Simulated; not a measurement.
# Glassy 68P2O5-32BaO (mol %) (151 atoms): where an added charge goes, part 2 of 3

Does an extra electron or hole in glassy 68P2O5-32BaO (mol %) (151 atoms) stay spread out, or do the atoms trap it?

Kohn-Sham DFT, LDA, PAW (set soft_2), plane waves.

The cell: 38 P, 9 Ba and 104 O. The quench rate of 50 K/ps far exceeds what a furnace or splat quench reaches. The network of bonds at the start is that of the classical potential that made the cell. Sampling is at Γ alone, for a cell whose shortest periodic width is 13 Å. The levels lack spin–orbit coupling.

So far. Step 2 (Single point at the start): The r.m.s. force at the start is 1.5 eV/Å. Step 3 (Relaxation): The relaxation was stopped at its limit after 55 steps, 19.4 eV below its start, with a largest force component of 0.12 eV/Å.

### Step 4. Single point at the relaxed geometry

The electronic structure is read at the final geometry, in a run of its own.

The input, input.yaml:

```yaml
crystal:
  lattice:
    - [12.99546, 0.0, 0.0]
    - [0.0, 12.99546, 0.0]
    - [0.0, 0.0, 12.99546]
  atoms:
    - { symbol: P, position: [0.56174, 0.27005, 0.97233] }
    - { symbol: P, position: [0.88901, 0.33257, 0.74939] }
    - { symbol: P, position: [0.533, 0.83116, 0.16026] }
    - { symbol: P, position: [0.91248, 0.85473, 0.04302] }
    - { symbol: P, position: [0.85972, 0.40117, 0.08542] }
    - { symbol: P, position: [0.21228, 0.30979, 0.83923] }
    [... 139 atom lines left out ...]
    - { symbol: O, position: [0.96478, 0.42557, 0.34464] }
    - { symbol: O, position: [0.1463, 0.3905, 0.77767] }
    - { symbol: O, position: [0.53424, 0.77347, 0.26838] }
    - { symbol: O, position: [0.23907, 0.12008, 0.24503] }
    - { symbol: O, position: [0.59709, 0.39236, 0.74637] }
    - { symbol: O, position: [0.62373, 0.1881, 0.60834] }
kpoints:
  mp_grid: { grid: [1, 1, 1] }
hamiltonian:
  xc: lda
scf:
  occupations: { method: fixed }
output:
  forces: true
  stress: true
  populations: true
  dos:
    method: { smearing: { sigma: 0.15 } }
    de: 0.1
    projected: { site_lists: { Ba: [Ba], O: [O], P: [P] } }
  eigenvalues: true
  write_density: true
  write_potential: true
  volumetric_format: npy
```

Started as:

```
$ dft run input.yaml --threads 8 --pin off --max-ram 15872MiB --backend cpu --events-out ev --progress --plain --runs-dir out
```

Numbers of over 12 decimals in the logs are rounded to 6 here.

Output:

```text
[...]
Crystal: 151 atoms, lattice volume = 2194.699 Å³
Basis set: ecut = 420 eV, 42931 PW (Γ)
Bands: 603, of which v1, the nominal top of the filled ones, is band 452 counted from 1 (451 counted from 0)
Symmetry: 1 space group operations
[...]
k-points: 1
[...]
SCF iter   1: F=—  HF=-137425.128858 eV  |F-HF|=—  |Δ(HF+E_count)|=         —  Δρ=1.20e-2  dr2=2.82e0  ethr=1.77e-3  ⟨swp⟩=7.0  Hψ=2456  notcnv=0  defer=148
[...]
SCF iter  11: F=-137424.311006 eV  HF=-137424.311006 eV  |F-HF|=6.52e-9  |Δ(HF+E_count)|=   8.09e-8  Δρ=1.23e-6  dr2=3.27e-8  ethr=1.11e-11  ⟨swp⟩=32.0  Hψ=8000  notcnv=0
SCF 1 converged in 11 iterations: F = -137424.311006 eV  dr2 = 3.27e-8
[...]
SCF converged after 11 iterations
Free energy (F): -137424.311006 eV
[...]
Internal energy: -137424.311006 eV  (E = F + TS)
E sigma→0 (E₀):  -137424.311006 eV
Fermi energy:    3.683967 eV
[...]
--- Forces (eV/Å), atoms counted from 1 ---
  atom   1  P     -0.04413008     0.00237896    -0.01556900
  atom   2  P      0.01301953    -0.05322518     0.08918306
  atom   3  P     -0.00170229     0.04292658    -0.03087232
  atom   4  P     -0.01480420    -0.02271260     0.01981347
  atom   5  P     -0.06554503    -0.11997143     0.00927084
  atom   6  P     -0.02490704     0.09535317    -0.05883316
  atom   7  P     -0.06867840     0.02310074     0.00286321
  atom   8  P     -0.03292483    -0.05516407     0.00558419
  atom   9  P     -0.00471165     0.02767235    -0.03954938
  atom  10  P      0.08697040    -0.02582307    -0.11927694
  atom  11  P     -0.01573861    -0.11281757     0.00689405
  atom  12  P      0.09250243    -0.01320146    -0.06633653
  atom  13  P     -0.05955753     0.00510912     0.02272880
  atom  14  P     -0.04076377    -0.00237887    -0.00573799
[...]
atom 150  O      0.01307892     0.00248440     0.02544680
  atom 151  O      0.03188636    -0.01305045    -0.02137706
  max |Σ_I F_I| component: 3.76e-4 eV/Å
--- Stress (GPa, compression-positive) ---
       -3.901042      -0.738380       0.452361
       -0.738380      -2.663425       0.344097
        0.452361       0.344097      -2.285119
  P = ⅓ Tr σ = -2.9499 GPa (-29.499 kbar)
--- Band table (eV) ---
[...]
--- Löwdin populations: 151 sites ---
  site symbol       q [e]
     0      P      2.8712
     1      P      2.8719
     2      P      2.8578
[...]
150      O      6.8349
  spilling = 0.018240 (of n_electrons = 904.000000)
```

It took 44 s on 8 threads of Arm Neoverse V2, shared host; peak memory 3.3 GiB; 5.6 min of CPU time.

Read from the output:

| Item | Value |
| --- | --- |
| free energy | -137424.3110 eV |
| free energy per atom | -910.0948 eV/atom |
| SCF cycles | 11 |
| pressure | -2.95 GPa |
| r.m.s. force component | 0.02941 eV/Å |
| longest force | 0.1499 eV/Å |
| Fermi energy | 3.684 eV |
| gap (highest filled to lowest empty level) | 3.486 eV |
| spilling of the projection | 0.01824 |

Neighbours are counted within 1.93 Å (O-P), 3.29 Å (O-Ba), the cutoffs taken from the relaxation.

Length of the force by element and coordination:

```tsv
element	coordination	atoms	mean length of the force (eV/Å)	spread	least	most
Ba	all	9	0.0269	0.0152	0.0045	0.0528
Ba	6	4	0.0255	0.0149	0.0045	0.0463
Ba	7	4	0.033	0.013	0.021	0.0528
Ba	8	1	0.0079	0	0.0079	0.0079
O	all	104	0.035	0.0234	0.0049	0.103
O	1	11	0.0386	0.0295	0.0049	0.0914
O	2	76	0.035	0.0219	0.0068	0.103
O	3	17	0.0325	0.0254	0.0064	0.0972
P	all	38	0.0639	0.0337	0.0174	0.150
P	4	36	0.0628	0.0305	0.0229	0.137
P	5	2	0.0836	0.0662	0.0174	0.150
```

Density of states as counts of states in windows of 1 eV (from the Fermi level), total and the larger projections:

```tsv
from (eV)	to (eV)	total	O p	P p	O s	Ba p
-14	-13	8.2	4.6	1.1	1.0	0.0
-13	-12	13.1	7.6	2.0	1.5	0.1
-12	-11	28.3	10.6	2.9	1.6	11.2
-11	-10	56.6	17.5	5.1	1.4	30.8
-10	-9	30.5	16.3	5.6	0.9	6.6
-9	-8	13.2	9.0	3.1	0.5	0.2
-8	-7	12.7	9.2	1.3	1.5	0.1
-7	-6	49.5	36.6	4.4	5.8	0.5
-6	-5	78.8	60.7	6.1	7.8	0.9
-5	-4	86.9	73.1	4.6	5.1	1.0
-4	-3	79.3	70.0	3.1	2.9	0.7
-3	-2	101.8	92.7	4.0	1.5	0.6
-2	-1	83.6	78.5	2.0	0.5	0.4
-1	0	32.6	31.1	0.5	0.1	0.1
0	1	1.0	0.9	0.0	0.0	0.0
1	3	0.0	0.0	0.0	0.0	0.0
3	4	3.7	0.4	0.5	0.8	0.0
4	5	16.5	2.3	3.2	2.5	0.0
```

With fixed occupations the program's Fermi level is the highest filled level; weight inside the gap is the broadening of levels at its edges.

Between -26 and -14 eV lie 226 more states.

The levels nearest the highest filled one (over half full), pooled over k-points and spins:

```tsv
level less the highest filled one (eV)	occupation
-0.595	2
-0.558	2
-0.490	2
-0.403	2
-0.359	2
0	2
3.49	0
4.00	0
4.06	0
4.22	0
4.54	0
4.62	0
```

Valence density in the bc plane at fractional x = 0.122, with atoms of P and Ba and O within 0.2 Å of it. It is the smooth field of the valence electrons, not physical close to the nuclei.

Values in e/Å³, 13 rows by 16 columns, each cell a mean:
```
0.1 0.1 0.1 0.5 2.0 0.4 0.0 0.1 0.3 0.4 0.1 0.1 0.1 0.0 0.1 0.0
0.1 0.1 0.0 0.2 0.9 0.3 0.1 0.1 0.2 0.3 0.3 1.7 1.0 0.1 0.1 0.0
0.1 0.1 0.0 0.0 0.1 0.9 2.9 0.8 1.4 1.7 0.5 0.8 0.4 0.1 0.3 0.2
0.7 0.7 0.1 0.0 0.0 0.4 1.2 0.5 0.4 0.3 0.2 0.5 0.3 0.1 0.1 0.2
0.4 0.4 0.1 0.1 0.0 0.0 0.1 2.6 2.8 0.2 0.1 0.3 0.2 0.0 0.0 0.1
0.0 0.3 3.2 1.7 0.2 0.3 0.4 1.5 1.4 0.1 0.1 0.2 0.1 0.0 0.0 0.0
0.0 0.2 1.9 1.4 0.8 4.4 2.2 0.6 1.5 0.6 0.1 0.4 0.3 0.3 0.9 0.2
0.1 0.1 0.2 1.3 0.7 0.8 0.4 0.4 3.5 1.6 0.1 0.1 0.1 0.9 3.5 0.6
1.7 0.9 0.8 4.4 1.4 0.0 0.1 0.3 0.3 0.1 0.0 0.1 0.0 0.3 0.5 0.7
0.6 0.7 0.4 0.5 0.1 0.0 0.4 1.1 1.1 0.3 1.0 2.5 0.3 0.2 0.6 0.4
0.0 0.3 0.9 0.4 0.0 0.0 0.3 1.0 1.0 0.2 1.0 2.7 0.3 0.1 0.1 0.1
0.0 0.1 0.2 0.1 0.0 0.0 0.0 0.1 0.4 0.5 0.1 0.1 0.0 0.0 0.0 0.0
0.0 0.0 0.0 0.0 0.1 0.0 0.0 0.1 2.7 3.8 0.2 0.0 0.0 0.1 0.1 0.0
```
Columns run along b (13.0 Å), rows up along c (13.0 Å). Atoms in or near the plane, at fractional coordinates: P at (0.92, 0.32), P at (0.14, 0.26), Ba at (0.49, 0.23), O at (0.56, 0.03), O at (0.17, 0.54), O at (0.70, 0.22), O at (0.54, 0.43), O at (0.35, 0.48), O at (0.22, 0.35), O at (0.49, 0.62).

Electrostatic potential energy in the bc plane at fractional x = 0.122, with atoms of P and Ba and O within 0.2 Å of it. With pseudopotentials it is smooth inside the atoms' cores, unlike the true potential.

Values in eV, 13 rows by 16 columns, each cell a mean:
```
  9   8   7   5 -13   8  10  10   7   6   9   9  10  10  10  10
  9   8   8   8  -1   6   8   8   7   7   4 -15  -3   9  10  10
  4   3   6   8   6  -2 -23  -9 -13 -14  -6 -10   3   8   8   8
-15 -15   3   9  10   7  -4  -3  -1   6   5   4   8  10   9   4
 -5  -4   6   9  10  10   9 -16 -18   9  10   9   9  10   9   5
  8   7 -20  -8   7   6   2 -23 -10   8   6   2   4   8   9   9
 10   9 -11 -25 -20 -34 -21 -27 -16   3   4  -6   0   6   0  10
  9   9   5 -18 -12  -1   4   4 -25  -7   7   4   6   0 -29   1
-14  -6 -13 -35  -6   9   7   1   2   7   9   8   8  -2 -37 -28
 -1 -26 -40  -8   8   8  -3 -30 -28   0  -1 -15   5   4 -14  -8
  8   1  -8   6  10   9  -1 -24 -21   2  -1 -16   6   9   9   9
  9   9   9  10  10  10   8   6   4   5   9   8   9  10  11  10
  9   8   8   9  10  11  10  10 -17 -26   8   9   9  10  10  10
```
Columns run along b (13.0 Å; values clipped at the 3rd and 97th percentile), rows up along c (13.0 Å). Atoms in or near the plane, at fractional coordinates: P at (0.92, 0.32), P at (0.14, 0.26), Ba at (0.49, 0.23), O at (0.56, 0.03), O at (0.17, 0.54), O at (0.70, 0.22), O at (0.54, 0.43), O at (0.35, 0.48), O at (0.22, 0.35), O at (0.49, 0.62).

Filled and empty levels are parted by 3.49 eV (at Γ alone); a local or semilocal functional tends to put such gaps too low. In a disordered cell it changes from sample to sample, and tail or defect levels can set it.

### Step 5. An extra electron, atoms held

The electron count changes by one with the atoms held: a vertical process, on a uniform background, with spin and a narrow Fermi–Dirac smearing. Its energy against the neutral cell hangs on the program's zero of potential.

The input, input.yaml:

```yaml
crystal:
  lattice:
    - [12.99546, 0.0, 0.0]
    - [0.0, 12.99546, 0.0]
    - [0.0, 0.0, 12.99546]
  atoms:
    [... the 151 atom lines of step 4 ...]
total_charge: -1
kpoints:
  mp_grid: { grid: [1, 1, 1] }
hamiltonian:
  xc: lda
scf:
  occupations: { method: fermi_dirac, width: 0.01 }
  lower_state_search: "off"
output:
  forces: true
  stress: true
  populations: true
  dos:
    method: { smearing: { sigma: 0.1 } }
    de: 0.1
    projected: { site_lists: { Ba: [Ba], O: [O], P: [P] } }
  eigenvalues: true
  write_density: true
  write_potential: true
  volumetric_format: npy
magnetization:
  spin_polarized: true
  initial_magnetization: 1
```

Output:

```text
[...]
Crystal: 151 atoms, lattice volume = 2194.699 Å³
Basis set: ecut = 420 eV, 42931 PW (Γ)
Bands: 604, of which v1, the nominal top of the filled ones, is band 453 counted from 1 (452 counted from 0)
Symmetry: 1 space group operations
[...]
k-points: 1
[...]
Starting moments: Σ|m| = 1 μB on 151 of 151 sites
[...]
SCF iter   1: F=—  HF=-137528.898192 eV  |F-HF|=—  |Δ(HF+E_count)|=         —  Δρ=4.83e-2 (↑4.82e-2 ↓4.83e-2)  dr2=3.17e2  dr2_m=6.68e-2  M=1.000 μB ∫|m|=1.061 μB  β_m=1.00  ethr=3.10e-3  ⟨swp⟩=13.0  Hψ=8670  notcnv=0  defer=243
[...]
spin=Collinear: Resta preconditioning applied to the charge; magnetization (m = ρ↑ − ρ↓) channel mixes plain (no charge-response kernel on spin).
SCF iter   2: F=—  HF=-137464.892903 eV  |F-HF|=—  |Δ(HF+E_count)|=         —  Δρ=2.68e-2 (↑2.68e-2 ↓2.68e-2)  dr2=1.30e2  dr2_m=5.67e-3  M=1.000 μB ∫|m|=1.049 μB  β_m=0.30  ethr=3.10e-3  ⟨swp⟩=4.0  Hψ=2268  notcnv=0  defer=292
[...]
SCF iter   7: F=—  HF=-137417.105747 eV  |F-HF|=—  |Δ(HF+E_count)|=   9.46e-2  Δρ=1.10e-3 (↑1.10e-3 ↓1.03e-3)  dr2=6.69e-2  dr2_m=3.80e-3  M=0.289 μB ∫|m|=0.323 μB  β_m=0.30  ethr=5.49e-5  ⟨swp⟩=5.5  Hψ=2218  notcnv=0  defer=294
[...]
spin-set hold released at iteration 7 (site moments contracting): the magnetisation degrees of freedom join the quasi-Newton model from the next iteration; the mixer history was flushed
SCF iter   8: F=—  HF=-137417.105347 eV  |F-HF|=—  |Δ(HF+E_count)|=   4.00e-4  Δρ=6.95e-4 (↑6.95e-4 ↓6.49e-4)  dr2=3.30e-2  dr2_m=1.95e-3  M=0.279 μB ∫|m|=0.306 μB  β_m=0.54  ethr=7.39e-6  ⟨swp⟩=7.0  Hψ=1661  notcnv=0  defer=293
SCF iter   9: F=—  HF=-137417.112214 eV  |F-HF|=—  |Δ(HF+E_count)|=   6.87e-3  Δρ=2.87e-4 (↑2.87e-4 ↓2.63e-4)  dr2=8.55e-3  dr2_m=1.28e-4  M=0.250 μB ∫|m|=0.265 μB  β_m=0.61  ethr=3.65e-6  ⟨swp⟩=6.5  Hψ=1734  notcnv=0  defer=294
[...]
SCF iter  19: F=—  HF=-137417.114449 eV  |F-HF|=—  |Δ(HF+E_count)|=   2.82e-7  Δρ=1.50e-6 (↑1.41e-6 ↓1.50e-6)  dr2=1.56e-7  dr2_m=2.94e-9  M=0.005 μB ∫|m|=0.005 μB  β_m=0.86  ethr=5.05e-11  ⟨swp⟩=6.0  Hψ=2342  notcnv=0  defer=292
SCF iter  20: F=-137417.114449 eV  HF=-137417.114449 eV  |F-HF|=1.31e-8  |Δ(HF+E_count)|=   2.91e-8  Δρ=6.45e-7 (↑6.44e-7 ↓6.45e-7)  dr2=3.42e-8  dr2_m=1.86e-10  M=0.001 μB ∫|m|=0.001 μB  ethr=1.10e-11  ⟨swp⟩=45.0  Hψ=18456  notcnv=0
WARN: the starting moments were not kept: the SCF closed with an absolute magnetisation of 1.3e-3 μB, where they sum to 1 μB in size (151 sites). That is at most 0.1 of that sum. Measured as dr2_m measures the in/out step, that magnetisation stands 1.9e-8 eV from none, [...]
SCF 1 converged in 20 iterations: F = -137417.114449 eV  dr2 = 3.42e-8
[...]
SCF converged after 20 iterations
Magnetization: 0.0013 μB (452.5006 up, 452.4994 down)
Absolute magnetization: 0.0013 μB (∫|ρ↑−ρ↓|, with the PAW one-centre terms)
[...]
Per-site moments (μB) at R_I (Å): [(3.219292414305872e-7, 0.606577), (1.6011494036487232e-6, 0.603620), (1.731650972981707e-6, 0.606111), (8.442549249029098e-6, 0.604691), (8.401662638982043e-7, 0.608983), [...]
Free energy (F): -137417.114449 eV
[...]
Internal energy: -137417.100586 eV  (E = F + TS)
E sigma→0 (E₀):  -137417.107518 eV
Entropy (-TS):   -0.013863 eV (-0.092 meV/atom)
Fermi energy:    7.245119 eV
[...]
Σ components = -137417.114449   (vs F -137417.114449, Δ=0.00e0)
--- Forces (eV/Å), atoms counted from 1 ---
  atom   1  P      0.00558658    -0.03177678    -0.02993175
  atom   2  P      0.08802110    -0.02772641     0.00144396
  atom   3  P      0.14916615    -0.02216439    -0.17203782
  atom   4  P     -0.02358698     0.19087027     0.04115152
[...]
atom 151  O     -0.06850108     0.05063078     0.04927016
  max |Σ_I F_I| component: 3.82e-4 eV/Å
--- Stress (GPa, compression-positive) ---
       -3.266340      -0.687241       0.409118
       -0.687241      -2.025627       0.329407
        0.409118       0.329407      -1.689878
  P = ⅓ Tr σ = -2.3273 GPa (-23.273 kbar)
--- Band table (eV) ---
[...]
--- Löwdin populations: 151 sites ---
  site symbol       q [e]    m [muB]
     0      P      2.8735     0.0000
     1      P      2.8772     0.0000
     2      P      2.8639     0.0000
[...]
150      O      6.8406     0.0000
  spilling = 0.018259 (of n_electrons = 905.000000)
```

It took 2.1 min on 8 threads; peak memory 5.9 GiB; 17 min of CPU time.

The program notes that starting moments were not kept.

An extra electron, atoms held: the energy stands 7.20 eV above that of the reference. An odd electron should give 1 μB; this run ended with the carrier shared between both spins.

The levels nearest the highest filled one (over half full), pooled over k-points and spins:

```tsv
level less the highest filled one (eV)	occupation
-3.94	1
-3.68	1
-3.68	1
0	0.501
1.0e-4	0.499
0.561	0
0.561	0
0.598	0
```

### Step 6. An extra electron, atoms relaxed

The atoms now respond to the charge; the energy gained comes from screening by the atoms, from trapping if the charge localises, and from any strain left in the reference.

input.yaml, the sections that differ from step 5:

```yaml
output:
  forces: true
relax:
  f_tol: 0.05
  max_steps: 90
# crystal, total_charge, kpoints, hamiltonian, scf, magnetization: as in step 5
```

Output:

```text
[...]
Pseudopotentials: kind: paw
Pseudopotential: P, paw, valence charge 5, recommended cutoff 420 eV (normal), P.paw
Pseudopotential: Ba, paw, valence charge 10, recommended cutoff 420 eV (normal), Ba.paw
Pseudopotential: O, paw, valence charge 6, recommended cutoff 420 eV (normal), O.paw
[... 3 lines on functional and potentials left out ...]
Crystal: 151 atoms, lattice volume = 2194.699 Å³
Basis set: ecut = 420 eV, 42931 PW (Γ)
Bands: 604, of which v1, the nominal top of the filled ones, is band 453 counted from 1 (452 counted from 0)
Symmetry: 1 space group operations
Space group: P1 (ITA 1), of the structure as read, at distance tolerance 1.3e-4 Å
Magnetic group: BNS 1.1 (UNI 1), of the structure as read, at distance tolerance 1.3e-4 Å
k-points: 1
[... 10 lines on functional and potentials left out ...]
Initial density: superposition of atomic densities (chi_scale 0.1, normalization cell, long waves 11 % of neutral atoms scaled as one to the charged cell's electrons (reshape's long-wave potential 1.11 eV rms, cloud 2.81 Å wide))
Starting moments: Σ|m| = 1 μB on 151 of 151 sites
Initial wavefunctions: pseudopotential atomic-orbital guess
[...]
SCF iter   1: F=—  HF=-137528.898191 eV  |F-HF|=—  |Δ(HF+E_count)|=         —  Δρ=4.83e-2 (↑4.82e-2 ↓4.83e-2)  dr2=3.17e2  dr2_m=6.68e-2  M=1.000 μB ∫|m|=1.061 μB  β_m=1.00  ethr=3.10e-3  ⟨swp⟩=13.0  Hψ=8670  notcnv=0  defer=243
preconditioner: auto → Resta (q_TF=auto, 2.354 Å⁻¹)  ε∞=4.1  [insulator: Δε(μ)=0.319 eV  Ē_g=13.425 eV  σ=0.010 eV  W_gap=1.00  n_scr=460 (ndim 8)  ℏωp=23.6 eV  f_vac=0.085  D(μ)=0.00/eV (n_scr^D=0)  ε∞_Penn≈4.1]
spin=Collinear: Resta preconditioning applied to the charge; magnetization (m = ρ↑ − ρ↓) channel mixes plain (no charge-response kernel on spin).
SCF iter   2: F=—  HF=-137464.892894 eV  |F-HF|=—  |Δ(HF+E_count)|=         —  Δρ=2.68e-2 (↑2.68e-2 ↓2.68e-2)  dr2=1.30e2  dr2_m=5.67e-3  M=1.000 μB ∫|m|=1.049 μB  β_m=0.30  ethr=3.10e-3  ⟨swp⟩=4.0  Hψ=2268  notcnv=0  defer=292
Mixer restart at iter 2: flushing history
[...]
SCF iter   7: F=—  HF=-137417.105753 eV  |F-HF|=—  |Δ(HF+E_count)|=   9.46e-2  Δρ=1.10e-3 (↑1.10e-3 ↓1.03e-3)  dr2=6.69e-2  dr2_m=3.80e-3  M=0.289 μB ∫|m|=0.323 μB  β_m=0.30  ethr=5.49e-5  ⟨swp⟩=5.5  Hψ=2218  notcnv=0  defer=294
Mixer restart at iter 7: flushing history
spin-set hold released at iteration 7 (site moments contracting): the magnetisation degrees of freedom join the quasi-Newton model from the next iteration; the mixer history was flushed
[...]
SCF 1 converged in 18 iterations: F = -137417.114449 eV  dr2 = 3.57e-7
[...]
relax step   1: F+E_penalty+E_count = -137417.11444868 eV  Δ(F+E_penalty+E_count) = +0.000e0 eV  max|allowed force component| = 3.833e-1 eV/Å  Δτ_max = 0.0000 Å  (18 SCF iters, dr2 threshold 6.25e-5 eV, accepted)
[... from here on, the SCF cycles and remarks between the steps are left out, and one step in 5 is shown ...]
relax step   2: F+E_penalty+E_count = -137417.14716564 eV  Δ(F+E_penalty+E_count) = -3.272e-2 eV  max|allowed force component| = 3.066e-1 eV/Å  Δτ_max = 0.0526 Å  (7 SCF iters, dr2 threshold 9.18e-6 eV, accepted)
relax step   5: F+E_penalty+E_count = -137417.20404031 eV  Δ(F+E_penalty+E_count) = -2.756e-2 eV  max|allowed force component| = 1.749e-1 eV/Å  Δτ_max = 0.0407 Å  (21 SCF iters, accepted)
relax step  10: F+E_penalty+E_count = -137418.71981890 eV  Δ(F+E_penalty+E_count) = -2.026e-1 eV  max|allowed force component| = 1.111e0 eV/Å  Δτ_max = 0.0837 Å  (10 SCF iters, accepted)
relax step  15: F+E_penalty+E_count = -137419.00980284 eV  Δ(F+E_penalty+E_count) = -2.969e-2 eV  max|allowed force component| = 2.427e-1 eV/Å  Δτ_max = 0.1080 Å  (10 SCF iters, accepted)
relax step  20: F+E_penalty+E_count = -137419.15037885 eV  Δ(F+E_penalty+E_count) = -2.459e-2 eV  max|allowed force component| = 3.714e-1 eV/Å  Δτ_max = 0.2000 Å  (11 SCF iters, accepted)
relax step  25: F+E_penalty+E_count = -137419.28428810 eV  Δ(F+E_penalty+E_count) = -3.817e-2 eV  max|allowed force component| = 7.227e-1 eV/Å  Δτ_max = 0.1950 Å  (10 SCF iters, accepted)
relax step  26: F+E_penalty+E_count = -137419.31136819 eV  Δ(F+E_penalty+E_count) = -2.708e-2 eV  max|allowed force component| = 7.586e-1 eV/Å  Δτ_max = 0.1227 Å  (9 SCF iters, accepted)
[...]
spin=Collinear: Resta preconditioning applied to the charge; magnetization (m = ρ↑ − ρ↓) channel mixes plain (no charge-response kernel on spin).
[...]
Step cancelled. What follows is not a result of the run: it is the report of the last solve that finished, which converged after 9 SCF iterations.
Magnetization: -1.0000 μB (452.0000 up, 453.0000 down)
Absolute magnetization: 1.0449 μB (∫|ρ↑−ρ↓|, with the PAW one-centre terms)
Spin contamination: 0.0013 ħ² per cell (⟨S²⟩ above its minimum at these occupations)
Per-site moments (μB) at R_I (Å): [(-9.142065499628148e-6, 0.607051), (-6.12536249667296e-7, 0.604362), (-0.000284466, 0.607491), (-0.000613058, 0.605520), (-4.045359742009143e-5, 0.609881), [...]
Free energy (F): -137419.311368 eV
Harris-Foulkes:  -137419.311368 eV  (|F-HF|=4.52e-8)
Internal energy: -137419.311368 eV  (E = F + TS)
E sigma→0 (E₀):  -137419.311368 eV
Fermi energy:    4.071780 eV
--- Per-component energies (eV) ---
[...]
Σ components = -137419.311368   (vs F -137419.311368, Δ=0.00e0)
--- Forces (eV/Å), atoms counted from 1 ---
  atom   1  P      0.01070728    -0.01773328     0.01467558
  atom   2  P     -0.01719782     0.01464061    -0.02963803
  atom   3  P     -0.05825956    -0.05981849     0.00222980
  atom   4  P      0.01403350     0.06604369    -0.03278492
[...]
atom 151  O      0.01406576    -0.00987956     0.00792875
  max |Σ_I F_I| component: 2.04e-4 eV/Å
End of that report.
Error: SIGTERM received: cancelled by the caller after 2 completed SCF iterations
[key lines of the parts left out:]
The SCF converged. Along the directions that its mixing steps explored, a Ritz value of the dielectric operator 1 − χ₀K read negative at each of the l
```

Elapsed: 22 min, on 8 threads; peak memory 5.8 GiB.

The relaxation was stopped at its limit after 26 steps, 2.20 eV below its start, with a largest force component of 0.76 eV/Å.

An extra electron, atoms relaxed: the energy stands 5.00 eV above that of the reference.

(Part 2 of 3 ends here.)

[Logs are printed without paths, hosts, clocks, repeated set-up lines and the standing remarks that a program may print on its own settings, such as how far it seeks lower states.]

[Hosts, paths, dates, database ids (printed as entryN), source tags and the programs' standing remarks are cut or masked in the printed files.]
